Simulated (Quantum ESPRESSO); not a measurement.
# Simulated XPS, UPS and emission spectra of Mg, part 6 of 16

Aim: the valence spectrum of Mg from He I to hard X-rays, and which orbitals make each feature.

Quantum ESPRESSO 7.5; DFT, PBE, plane waves, ultrasoft GBRV pseudopotentials, scalar-relativistic (the session's first sound run).

So far. Step 5 (The base run: bands): Of the bands kept, 4 cross the Fermi level on this path. Step 6 (With PBEsol: self-consistent run): The run ends at a pressure of -1.19 GPa.

## Step 7: With PBEsol: levels for the DOS

Level of this step: DFT, PBEsol, plane waves, ultrasoft GBRV pseudopotentials, scalar-relativistic (Quantum ESPRESSO).

The levels for the density of states are solved on the fixed potential, without another SCF cycle.

nscf.in

```
&control
  calculation = 'nscf'
  prefix = 'pes'
  outdir = './tmp'
  pseudo_dir = './pp'
  verbosity = 'high'
/
&system
  ibrav = 0
  nat = 2
  ntyp = 1
  ecutwfc = 40.0
  ecutrho = 200.0
  occupations = 'smearing'
  nbnd = 18
  smearing = 'fd'
  degauss = 0.00367
/
&electrons
  conv_thr = 1.2e-08
  mixing_beta = 0.5
  electron_maxstep = 120
  diago_full_acc = .true.
/
ATOMIC_SPECIES
Mg 24.3050 mg_pbesol_v1.4.uspp.F.UPF
CELL_PARAMETERS angstrom
 3.209300000 0.000000000 0.000000000
 -1.604650000 2.779335328 0.000000000
 0.000000000 0.000000000 5.210300000
ATOMIC_POSITIONS crystal
Mg 0.666666667 0.333333333 0.750000000
Mg 0.333333333 0.666666667 0.250000000
K_POINTS automatic
24 24 12 0 0 0
```

Command:

```bash
$ OMP_NUM_THREADS=1 mpirun -n 4 pw.x -nk 4 -in nscf.in > nscf.out
```

The program printed:

```text
[banner, memory and clock lines left out]
Program PWSCF v.7.5 starts

          URL

     Atomic positions and unit cell read from directory:
     ./tmp/pes.save/

     Message from routine setup:
     using ibrav=0 with symmetry is DISCOURAGED, use correct ibrav instead

     G-vector sticks info

     bravais-lattice index     =            0
     lattice parameter (alat)  =       6.0647  a.u.
     unit-cell volume          =     313.6249 (a.u.)^3
     number of atoms/cell      =            2
     number of atomic types    =            1
     number of electrons       =        20.00
     number of Kohn-Sham states=           18
     kinetic-energy cutoff     =      40.0000  Ry
     charge density cutoff     =     200.0000  Ry
     Exchange-correlation= SLA  PW   PSX  PSC
                           (   1   4  10   8   0   0   0)

     celldm(1)=   6.064698  celldm(2)=   0.000000  celldm(3)=   0.000000
     celldm(4)=   0.000000  celldm(5)=   0.000000  celldm(6)=   0.000000

     crystal axes: (cart. coord. in units of alat)
               a(1) = (   1.000000   0.000000   0.000000 )
               a(2) = (  -0.500000   0.866025   0.000000 )
               a(3) = (   0.000000   0.000000   1.623500 )

     reciprocal axes: (cart. coord. in units 2 pi/alat)
               b(1) = (  1.000000  0.577350 -0.000000 )
               b(2) = (  0.000000  1.154701  0.000000 )
               b(3) = (  0.000000 -0.000000  0.615953 )

     PseudoPot. # 1 for Mg read from file:
     ./pp/mg_pbesol_v1.4.uspp.F.UPF
     Pseudo is Ultrasoft, Zval = 10.0
     Generated by new atomic code, or converted to UPF format
     Using radial grid of  821 points,  7 beta functions with:
                l(1) =   0
                l(2) =   0
                l(3) =   0
                l(4) =   1
                l(5) =   1
                l(6) =   2
                l(7) =   2
     Q(r) pseudized with  8 coefficients,  rinner =    1.200   1.200   1.200
                                                       1.200   1.200

     atomic species   valence    mass     pseudopotential
     Mg               10.00    24.30500     Mg( 1.00)

     24 Sym. Ops., with inversion, found (12 have fractional translation)

                                    s                        frac. trans.

      isym =  1     identity

 cryst.   s( 1) = (     1          0          0      )
                  (     0          1          0      )
                  (     0          0          1      )

 cart.    s( 1) = (  1.0000000  0.0000000  0.0000000 )
                  (  0.0000000  1.0000000  0.0000000 )
                  (  0.0000000  0.0000000  1.0000000 )

      isym =  2     180 deg rotation - cart. axis [0,0,1]

 cryst.   s( 2) = (    -1          0          0      )    f =(  0.0000000 )
                  (     0         -1          0      )       (  0.0000000 )
                  (     0          0          1      )       ( -0.5000000 )

 cart.    s( 2) = ( -1.0000000  0.0000000  0.0000000 )    f =(  0.0000000 )
                  (  0.0000000 -1.0000000  0.0000000 )       (  0.0000000 )
                  (  0.0000000  0.0000000  1.0000000 )       ( -0.8117502 )

      isym =  3     180 deg rotation - cart. axis [0,1,0]

 cryst.   s( 3) = (    -1          0          0      )    f =( -0.0000000 )
                  (     1          1          0      )       (  0.0000000 )
                  (     0          0         -1      )       ( -0.5000000 )

 cart.    s( 3) = ( -1.0000000  0.0000000  0.0000000 )    f =( -0.0000000 )
                  (  0.0000000  1.0000000  0.0000000 )       (  0.0000000 )
                  (  0.0000000  0.0000000 -1.0000000 )       ( -0.8117502 )

      isym =  4     180 deg rotation - cart. axis [1,0,0]

 cryst.   s( 4) = (     1          0          0      )
                  (    -1         -1          0      )
                  (     0          0         -1      )

 cart.    s( 4) = (  1.0000000  0.0000000  0.0000000 )
                  (  0.0000000 -1.0000000  0.0000000 )
                  (  0.0000000  0.0000000 -1.0000000 )

      isym =  5      60 deg rotation - cryst. axis [0,0,1]

 cryst.   s( 5) = (     1          1          0      )    f =( -0.0000000 )
                  (    -1          0          0      )       (  0.0000000 )
                  (     0          0          1      )       ( -0.5000000 )

 cart.    s( 5) = (  0.5000000 -0.8660254  0.0000000 )    f =( -0.0000000 )
                  (  0.8660254  0.5000000  0.0000000 )       (  0.0000000 )
                  (  0.0000000  0.0000000  1.0000000 )       ( -0.8117502 )

      isym =  6      60 deg rotation - cryst. axis [0,0,-1]

 cryst.   s( 6) = (     0         -1          0      )    f =( -0.0000000 )
                  (     1          1          0      )       (  0.0000000 )
                  (     0          0          1      )       ( -0.5000000 )

 cart.    s( 6) = (  0.5000000  0.8660254  0.0000000 )    f =( -0.0000000 )
                  ( -0.8660254  0.5000000  0.0000000 )       (  0.0000000 )
                  (  0.0000000  0.0000000  1.0000000 )       ( -0.8117502 )

      isym =  7     120 deg rotation - cryst. axis [0,0,1]

 cryst.   s( 7) = (     0          1          0      )
                  (    -1         -1          0      )
                  (     0          0          1      )

 cart.    s( 7) = ( -0.5000000 -0.8660254  0.0000000 )
                  (  0.8660254 -0.5000000  0.0000000 )
                  (  0.0000000  0.0000000  1.0000000 )

      isym =  8     120 deg rotation - cryst. axis [0,0,-1]

 cryst.   s( 8) = (    -1         -1          0      )
                  (     1          0          0      )
                  (     0          0          1      )

 cart.    s( 8) = ( -0.5000000  0.8660254  0.0000000 )
                  ( -0.8660254 -0.5000000  0.0000000 )
                  (  0.0000000  0.0000000  1.0000000 )

      isym =  9     180 deg rotation - cryst. axis [1,-1,0]

 cryst.   s( 9) = (     0         -1          0      )    f =(  0.0000000 )
[...]
cart.    s( 9) = (  0.5000000 -0.8660254  0.0000000 )    f =(  0.0000000 )
[...]
isym = 10     180 deg rotation - cryst. axis [2,1,0]

 cryst.   s(10) = (     1          1          0      )    f =(  0.0000000 )
[...]
cart.    s(10) = (  0.5000000  0.8660254  0.0000000 )    f =( -0.0000000 )
[...]
isym = 11     180 deg rotation - cryst. axis [0,1,0]

 cryst.   s(11) = (    -1         -1          0      )
[...]
cart.    s(11) = ( -0.5000000 -0.8660254  0.0000000 )
[...]
isym = 12     180 deg rotation - cryst. axis [1,1,0]

[...]
Dynamical RAM for          <psi|beta>:       0.01 MB

     Dynamical RAM for                 psi:       0.74 MB

     Dynamical RAM for                hpsi:       0.74 MB

     Dynamical RAM for                spsi:       0.74 MB

     Dynamical RAM for      wfcinit/wfcrot:       0.74 MB

     Dynamical RAM for           addusdens:      12.00 MB

     The potential is recalculated from file :
     ./tmp/pes.save/charge-density

     Starting wfcs are   10 randomized atomic wfcs +    8 random wfcs

     Band Structure Calculation
     Davidson diagonalization with overlap

     Computing kpt #:     1  of   107 on this pool

     Computing kpt #:     2  of   107 on this pool

     Computing kpt #:     3  of   107 on this pool

     Computing kpt #:     4  of   107 on this pool

     Computing kpt #:     5  of   107 on this pool

     Computing kpt #:     6  of   107 on this pool

     Computing kpt #:     7  of   107 on this pool

     Computing kpt #:     8  of   107 on this pool

     Computing kpt #:     9  of   107 on this pool

     Computing kpt #:    10  of   107 on this pool

     Computing kpt #:    11  of   107 on this pool

     Computing kpt #:    12  of   107 on this pool

     Computing kpt #:    13  of   107 on this pool

     Computing kpt #:    14  of   107 on this pool

     Computing kpt #:    15  of   107 on this pool

     Computing kpt #:    16  of   107 on this pool

[...]
Computing kpt #:   100  of   107 on this pool

     Computing kpt #:   101  of   107 on this pool

     Computing kpt #:   102  of   107 on this pool

     Computing kpt #:   103  of   107 on this pool

     Computing kpt #:   104  of   107 on this pool

     Computing kpt #:   105  of   107 on this pool

     Computing kpt #:   106  of   107 on this pool

     Computing kpt #:   107  of   107 on this pool

     ethr =  6.00E-11,  avg # of iterations = 24.6

     End of band structure calculation

          k = 0.0000 0.0000 0.0000 (  1315 PWs)   bands (ev):

   -70.4408 -70.4380 -37.4177 -37.3898 -37.3898 -37.3865 -37.3850 -37.3850
    -1.6052   3.6108   4.0308  16.1281  16.1281  16.2263  16.2263  17.0161
    18.5894  19.6706

     occupation numbers
     1.0000   1.0000   1.0000   1.0000   1.0000   1.0000   1.0000   1.0000
     1.0000   1.0000   1.0000   0.0000   0.0000   0.0000   0.0000   0.0000
     0.0000   0.0000

          k = 0.0000 0.0000 0.0513 (  1327 PWs)   bands (ev):

   -70.4408 -70.4380 -37.4172 -37.3897 -37.3897 -37.3871 -37.3851 -37.3851
    -1.5665   2.9485   4.7601  16.1589  16.1589  16.2528  16.2528  16.5921
    18.6166  18.9352

     occupation numbers
     1.0000   1.0000   1.0000   1.0000   1.0000   1.0000   1.0000   1.0000
     1.0000   1.0000   1.0000   0.0000   0.0000   0.0000   0.0000   0.0000
     0.0000   0.0000

          k = 0.0000 0.0000 0.1027 (  1322 PWs)   bands (ev):

   -70.4406 -70.4382 -37.4156 -37.3894 -37.3894 -37.3886 -37.3853 -37.3853
    -1.4505   2.1811   5.7281  15.5168  16.2501  16.2501  16.3313  16.3313
    18.6954  18.7089

     occupation numbers
     1.0000   1.0000   1.0000   1.0000   1.0000   1.0000   1.0000   1.0000
     1.0000   1.0000   0.0001   0.0000   0.0000   0.0000   0.0000   0.0000
     0.0000   0.0000

          k = 0.0000 0.0000 0.1540 (  1304 PWs)   bands (ev):

   -70.4404 -70.4384 -37.4132 -37.3911 -37.3891 -37.3891 -37.3857 -37.3857
    -1.2575   1.4751   6.7684  14.2088  16.3968  16.3968  16.4577  16.4577
    18.7470  18.8156

     occupation numbers
     1.0000   1.0000   1.0000   1.0000   1.0000   1.0000   1.0000   1.0000
     1.0000   1.0000   0.0000   0.0000   0.0000   0.0000   0.0000   0.0000
     0.0000   0.0000

          k = 0.0000 0.0000 0.2053 (  1310 PWs)   bands (ev):

[...]
18.4381  18.4381

     occupation numbers
[...]
0.0000   0.0000

          k = 0.0000 0.0000 0.2566 (  1316 PWs)   bands (ev):

[...]
18.1082  18.1082

     occupation numbers
[...]
0.0000   0.0000

          k = 0.0000 0.0000-0.3080 (  1316 PWs)   bands (ev):

[...]
18.0015  18.0015

     occupation numbers
[...]
0.0000   0.0000

          k = 0.0000 0.0481 0.0000 (  1335 PWs)   bands (ev):

[...]
19.0057  19.6254

     occupation numbers
[...]
k = 0.0000 0.0481 0.0513 (  1336 PWs)   bands (ev):

[...]
occupation numbers
[...]
k = 0.0000 0.0481 0.1027 (  1329 PWs)   bands (ev):

[...]
occupation numbers
[...]
k = 0.0000 0.0481 0.1540 (  1321 PWs)   bands (ev):

[...]
occupation numbers
[...]
k = 0.0000 0.0481 0.2053 (  1321 PWs)   bands (ev):

[...]
occupation numbers
[...]
k = 0.0000 0.0481 0.2566 (  1324 PWs)   bands (ev):

[...]
occupation numbers
[...]
k = 0.0000 0.0481-0.3080 (  1330 PWs)   bands (ev):

[...]
occupation numbers
[...]
k = 0.0000 0.0962 0.0000 (  1335 PWs)   bands (ev):

[...]
occupation numbers
[...]
k = 0.0000 0.0962 0.0513 (  1334 PWs)   bands (ev):

[...]
occupation numbers
[...]
k = 0.0000 0.0962 0.1027 (  1326 PWs)   bands (ev
[... cut ...]
   5.6437   8.0792  10.9132  12.7187  13.4557  15.7565
[...]
k = 0.0833 0.3368 0.0513 (  1327 PWs)   bands (ev):

[...]
k = 0.0833 0.3368 0.1027 (  1332 PWs)   bands (ev):

[...]
k = 0.0833 0.3368-0.3080 (  1336 PWs)   bands (ev):

[...]
k = 0.0833 0.3849-0.3080 (  1342 PWs)   bands (ev):

[...]
k = 0.0833 0.4330-0.3080 (  1346 PWs)   bands (ev):

[...]
k = 0.0833 0.4811-0.3080 (  1344 PWs)   bands (ev):

[...]
k = 0.0833 0.5292-0.3080 (  1344 PWs)   bands (ev):

[...]
k = 0.0833 0.5774 0.1540 (  1339 PWs)   bands (ev):

[...]
k = 0.0833 0.5774 0.2053 (  1344 PWs)   bands (ev):

[...]
occupation numbers
[...]
k = 0.0833 0.5774 0.2566 (  1344 PWs)   bands (ev):

[...]
occupation numbers
[...]
k = 0.0833 0.5774-0.3080 (  1350 PWs)   bands (ev):

[...]
occupation numbers
[...]
k = 0.1250 0.2165 0.0000 (  1336 PWs)   bands (ev):

[...]
occupation numbers
[...]
0.0000   0.0000

          k = 0.1250 0.2165 0.0513 (  1336 PWs)   bands (ev):

[...]
16.8397  17.3028

     occupation numbers
[...]
0.0000   0.0000

          k = 0.1250 0.2165 0.1027 (  1334 PWs)   bands (ev):

[...]
17.4234  17.4776

     occupation numbers
     1.0000   1.0000   1.0000   1.0000   1.0000   1.0000   1.0000   1.0000
     1.0000   1.0000   0.0000   0.0000   0.0000   0.0000   0.0000   0.0000
     0.0000   0.0000

          k = 0.1250 0.2165 0.1540 (  1336 PWs)   bands (ev):

   -70.4395 -70.4379 -37.4109 -37.3977 -37.3962 -37.3923 -37.3889 -37.3882
    -0.3479   2.3559   7.5690  11.0742  11.4115  13.6430  13.8826  15.4312
    17.8754  18.0130

     occupation numbers
     1.0000   1.0000   1.0000   1.0000   1.0000   1.0000   1.0000   1.0000
     1.0000   1.0000   0.0000   0.0000   0.0000   0.0000   0.0000   0.0000
     0.0000   0.0000

          k = 0.1250 0.2165 0.2053 (  1333 PWs)   bands (ev):

   -70.4393 -70.4381 -37.4090 -37.3996 -37.3951 -37.3922 -37.3894 -37.3887
    -0.0813   1.7255   8.6370  11.2807  11.6067  12.8888  13.3732  14.3506
    18.2151  18.3779

     occupation numbers
     1.0000   1.0000   1.0000   1.0000   1.0000   1.0000
```

Wall time 19 s (4 MPI ranks of Arm Neoverse V1, shared host).

This step gave:

| Property | Result |
| --- | --- |
| Fermi energy | 5.281 eV |

(Continued in part 7 of 16.)

[Logs are printed without paths, hosts, clocks, repeated set-up lines and the standing remarks that a program may print on its own settings, such as how far it seeks lower states.]

[Hosts, paths, dates, database ids (printed as entryN), source tags and the programs' standing remarks are cut or masked in the printed files.]

[Maps of the electrostatic potential energy from the unnamed code leave out the sawtooth potential of an applied field or a dipole correction, so their vacuum need not be flat; work functions include it.]

[Peak lists hold at most the 14 tallest peaks of each spectrum; further lines can be left out.]
